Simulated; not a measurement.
# Calculated records

## KAg: relaxing a made-up structure

Symmetry: P4/mmm, No. 123, tetragonal system. The conventional cell has a = 4.093 Å, b = 4.093 Å, c = 3.938 Å, α = 90.00°, β = 90.00°, γ = 90.00°. Nearest to Ag lie 8 K at 3.50 Å. Nearest to K lie 8 Ag at 3.50 Å. Farther neighbours are not listed.

```xyz
2
Lattice="4.0933 0.0000 0.0000 0.0000 4.0933 0.0000 0.0000 0.0000 3.9378" Properties=species:S:1:pos:R:3 pbc="T T T"
Ag    0.0000    0.0000    0.0000
K     2.0466    2.0466    1.9689
```

```
method               : DFT, r2SCAN, plane-wave PAW, files of the set soft_1, scalar-relativistic, no spin, cell and ions relaxed at zero pressure; PAW set soft_1 (and 1 further level or step)
program              : unnamed code
settings of one run  : cutoff 500 eV, 7×7×5 k-mesh, Fermi-Dirac occupations, smearing width 0.05 eV, PAW set soft 1
cost                 : 2 runs, 34 s in all on 4 threads of Arm Neoverse N1, shared host (the runs of this entry)
notes                : Bands cross the Fermi level, so it is a metal or semimetal at this level. The runs have no spin, and magnetism wasn’t tested.
space group, relaxed : P4/mmm
conventional cell    : a = 4.093, b = 4.093, c = 3.938 Å; α = 90.0°, β = 90.0°, γ = 90.0°
volume per atom      : 32.99 Å³ (guess 43.06)
```

KAg relaxes to P4/mmm with a = 4.093, b = 4.093 and c = 3.938 Å. The guessed volume was 31 % too large.

### KAg, from a guessed structure to a relaxed one

It takes space group R-3m (No. 166, trigonal). Conventional cell: a = 4.860 Å, b = 4.860 Å, c = 12.059 Å, α = 90.00°, β = 90.00°, γ = 120.00°. Nearest to Ag lie 6 K at 3.45 Å. K has 6 Ag at 3.45 Å nearest. Farther neighbours are not listed.

```
method               : DFT, r2SCAN, plane-wave PAW, files of the set soft_1, scalar-relativistic, no spin, cell and ions relaxed at zero pressure; PAW set soft_1 (and 1 further level or step)
program              : unnamed code
settings of one run  : cutoff 500 eV, 8×8×8 k-mesh, Fermi-Dirac occupations, smearing width 0.05 eV, PAW set soft 1
cost                 : 2 runs, 73 s in all on 4 threads of Arm Neoverse N1, shared host (the runs of this entry)
notes                : The runs have no spin, and magnetism wasn’t tested.
space group, relaxed : R-3m
conventional cell    : a = 4.860, b = 4.860, c = 12.059 Å; α = 90.0°, β = 90.0°, γ = 120.0°
volume per atom      : 41.12 Å³ (guess 43.70)
```

KAg relaxes to R-3m with a = 4.860, b = 4.860 and c = 12.059 Å. The guessed volume was 6 % too large.

[Logs are printed without paths, hosts, clocks, repeated set-up lines and the standing remarks that a program may print on its own settings, such as how far it seeks lower states.]

[Hosts, paths, dates, database ids (printed as entryN), source tags and the programs' standing remarks are cut or masked in the printed files.]
